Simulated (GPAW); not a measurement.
# Local fields in the sheet polarisability of CrTe2 (2H monolayer), part 2 of 2

Wanted: the sheet polarisability of CrTe2 (2H monolayer), with cost.

GPAW 26.7.0; PBE and many-body steps on it, plane waves.

So far. Step 3 (RPA response): The static value is 13.27. Step 4 (RPA response, local-field cutoff (21×21×1 mesh, 202 …): The static value is 14.17.

## (5) RPA response, fewer bands (21×21×1 mesh, 11 bands, screening to 50 eV, broadening 0.2 eV)

Level of this step: linear response, RPA, on PBE, plane waves, PAW (GPAW).

run.py reads:

```python
import json
import numpy as np
from gpaw.mpi import world
from gpaw.response.df import DielectricFunction

df = DielectricFunction('full.gpw',
    ecut=50,
    nbands=11,
    eta=0.2,
    frequencies={'type': 'nonlinear', 'domega0': 0.05, 'omega2': 10.0},
    intraband=False,
    truncation='2D',
    txt='df.txt')
res = {'optical': {}, 'eels': []}
for d in 'x':
    y0, y = df.get_polarizability(direction=d, xc='RPA', filename=None)
    res['optical'][d] = [y0.real, y0.imag, y.real, y.imag]
res['w'] = df.get_frequencies()
for q_c in []:
    res['eels'].append(df.get_eels_spectrum(q_c=q_c, xc='RPA', filename=None))

if world.rank == 0:
    with open('result.json', 'w') as f:
        json.dump(res, f, default=lambda x: x.tolist())
```

Launch:

```sh
mpirun -n 4 gpaw python run.py
```

Numbers of over 12 decimals in the logs are rounded to 6 here.

The log of the run:

```text
Using integrator: PointIntegrator
NonLinearFrequencyDescriptor(from 0.000 to 16.215 eV, 195 points)
Nonperiodic BCs:  [False False  True]
Using integrator: PointIntegrator
NonLinearFrequencyDescriptor(from 0.000 to 16.215 eV, 195 points)
Nonperiodic BCs:  [False False  True]

Calculating chi0 body with:
    Ground state adapter containing:
    Number of spins: 1
    Number of kpoints: 441
    Number of irreducible kpoints: 48
    Number of completely occupied states: 9
    Number of partially occupied states: 9
    Occupied states memory: 3.20361328125 M / cpu

    Linear response parametrization:
    q_c: [0.0, 0.0, 0.0]
    Number of frequency points: 195
    Planewave cutoff: 50.0
    Number of bands: 11
    Number of planewaves: 101
    Broadening (eta): 0.2
    comm.size: 4
    kncomm.size: 4
    blockcomm.size: 1

    Memory estimate of potentially large arrays:
        chi0_wGG: 30.352707 M / cpu
Integrating chi0 body.

Symmetries of q_c:
    Direct symmetries (Uq -> q): 12
    Indirect symmetries (TUq -> q): 12
In total 24 allowed symmetries.

  [... matrices ...]
48 groups of equivalent kpoints. 89.115646% reduction.

Integral kind: spectral function

Calculating chi0 optical extensions with:
    Ground state adapter containing:
    Number of spins: 1
    Number of kpoints: 441
    Number of irreducible kpoints: 48
    Number of completely occupied states: 9
    Number of partially occupied states: 9
    Occupied states memory: 3.20361328125 M / cpu

    Linear response parametrization:
    Number of frequency points: 195
    Planewave cutoff: 50.0
    Number of bands: 11
    Number of planewaves: 101
    Broadening (eta): 0.2
Integrating chi0 head and wings.

Symmetries of q_c:
    Direct symmetries (Uq -> q): 12
    Indirect symmetries (TUq -> q): 12
In total 24 allowed symmetries.

  [... matrices ...]
48 groups of equivalent kpoints. 89.115646% reduction.

Integral kind: spectral function wings
```

Wall time 4.7 s (4 MPI ranks of Arm Neoverse V1, shared host); peak memory 1.3 GiB; 18 s of CPU time.

Numbers from this step:

- static polarisability of the sheet (Å): 9.484
- the same without local fields: 10.11

## (6) RPA response, scissors (21×21×1 mesh, 202 bands, screening to 50 eV, broadening 0.2 eV)

run.py, as its differences from that of step 5:

```diff
@@ -7,3 +7,3 @@
     ecut=50,
-    nbands=11,
+    nbands=202,
     eta=0.2,
@@ -12,2 +12,3 @@
     truncation='2D',
+    eshift=0.5,
     txt='df.txt')
```

Launch:

```sh
mpirun -n 4 gpaw python run.py
```

The log of the run:

```text
Using integrator: PointIntegrator
NonLinearFrequencyDescriptor(from 0.000 to 77.361 eV, 369 points)
Nonperiodic BCs:  [False False  True]
Using integrator: PointIntegrator
NonLinearFrequencyDescriptor(from 0.000 to 77.361 eV, 369 points)
Nonperiodic BCs:  [False False  True]

Calculating chi0 body with:
    Ground state adapter containing:
    Number of spins: 1
    Number of kpoints: 441
    Number of irreducible kpoints: 48
    Number of completely occupied states: 9
    Number of partially occupied states: 9
    Occupied states memory: 3.20361328125 M / cpu

[...]
Number of spins: 1
    Number of kpoints: 441
    Number of irreducible kpoints: 48
    Number of completely occupied states: 9
    Number of partially occupied states: 9
    Occupied states memory: 3.20361328125 M / cpu

    Linear response parametrization:
    Number of frequency points: 369
    Planewave cutoff: 50.0
    Number of bands: 202
    Number of planewaves: 101
    Broadening (eta): 0.2
Integrating chi0 head and wings.

Symmetries of q_c:
    Direct symmetries (Uq -> q): 12
    Indirect symmetries (TUq -> q): 12
In total 24 allowed symmetries.

  [... matrices ...]
48 groups of equivalent kpoints. 89.115646% reduction.

Integral kind: spectral function wings
```

It took 28 s on 4 MPI ranks; peak memory 1.9 GiB.

This step gave:

| Item | Value |
| --- | --- |
| static polarisability of the sheet (Å) | 10.49 |
| the same without local fields | 11.10 |

The static value is 10.49.

RPA, broadening 0.2 eV. The Im polarisability of the sheet by photon energy; read off at these points:

```
photon energy (eV)  xx, no local fields (Å)  xx, local fields (Å)
               0.0                        0                     0
               2.0                     7.88                  7.73
               3.0                     14.0                  13.3
               4.0                     7.70                  7.13
               6.0                     1.62                  1.58
               8.0                     2.99                  2.54
              10.0                     1.95                  1.69
              11.2                     3.32                  1.43
              12.0                     2.90                  1.60
              14.0                     1.18                  1.59
              16.0                    0.573                  1.12
              18.0                    0.212                 0.356
              20.0                    0.135                 0.176
              22.0                    0.127                 0.166
              24.0                   0.0777                 0.103
              26.0                   0.0719                0.0895
              28.0                   0.0510                0.0669
              30.0                   0.0404                0.0543
              32.0                   0.0343                0.0487
              34.0                   0.0294                0.0381
              36.0                   0.0268                0.0383
              38.0                   0.0202                0.0273
```

## (7) RPA response, unknown integration mode (21×21×1 mesh, 202 bands, screening to 30 eV, broadening 0.2 eV)

run.py, as its differences from that of step 6:

```diff
@@ -6,3 +6,3 @@
 df = DielectricFunction('full.gpw',
-    ecut=50,
+    ecut=30,
     nbands=202,
@@ -12,3 +12,3 @@
     truncation='2D',
-    eshift=0.5,
+    integrationmode='gaussian',
     txt='df.txt')
```

Launch:

```sh
mpirun -n 4 gpaw python run.py
```

The log of the run:

```text

--- the script ended with ---
ValueError: Integration mode "gaussian" not implemented.
```

It took 12 s on 4 MPI ranks; peak memory 0.66 GiB.

The run stopped with an error after 12 s.

The program's words: ValueError: Integration mode "gaussian" not implemented.

The fault put into this input: unknown integration mode.

## (8) The runs together

Times are wall times on 4 MPI ranks of Arm Neoverse V1, shared host, good to a factor of about two.

The polarisability of a sheet is α = (ε − 1) L / 4π, with L the height of the cell, and does not depend on L.

```csv
run,static polarisability (Å),without local fields,time
RPA response,13.27,14.17,5.8 min
"RPA response, local-field cutoff (21×21×1 mesh, 202 bands, screening to 15 eV, broadening 0.2 eV)",14.17,14.17,68 s
"RPA response, fewer bands (21×21×1 mesh, 11 bands, screening to 50 eV, broadening 0.2 eV)",9.48,10.11,4.7 s
"RPA response, scissors (21×21×1 mesh, 202 bands, screening to 50 eV, broadening 0.2 eV)",10.49,11.10,28 s
```

## (9) Outcome

```yaml
rpa_response: static polarisability (Å) 13.27
rpa_response_local_field_cutoff_21x21x1_mesh_202_bands_screening_to_15_ev_broadening_0p2_ev: static polarisability (Å) 14.17
rpa_response_fewer_bands_21x21x1_mesh_11_bands_screening_to_50_ev_broadening_0p2_ev: static polarisability (Å) 9.48
rpa_response_scissors_21x21x1_mesh_202_bands_screening_to_50_ev_broadening_0p2_ev: static polarisability (Å) 10.49
```

What this shows: In the optical limit the electronic static polarisability (Å) is 13.27, against 14.17 without local fields. RPA response, local-field cutoff (21×21×1 mesh, 202 bands, screening to 15 eV, broadening 0.2 eV): static polarisability (Å) = 14.17. RPA response, fewer bands (21×21×1 mesh, 11 bands, screening to 50 eV, broadening 0.2 eV): static polarisability (Å) = 9.48. RPA response, scissors (21×21×1 mesh, 202 bands, screening to 50 eV, broadening 0.2 eV): static polarisability (Å) = 10.49. ε(0) converges slowly with a Γ-centred mesh, and this one is not shown settled. Unless a shift is named, the levels are those of the density functional, and only a kernel with a long-range part can bind an exciton.

[Paths, hosts, dates, memory and timing lines, banners, echoed tables and standing remarks are left out of the program output.]

[Logs are printed without paths, hosts, clocks, repeated set-up lines and the standing remarks that a program may print on its own settings, such as how far it seeks lower states.]

[Runs of the session that timed out or met a known fault of the program may be left out.]

[Hosts, paths, dates, database ids (printed as entryN), source tags and the programs' standing remarks are cut or masked in the printed files.]
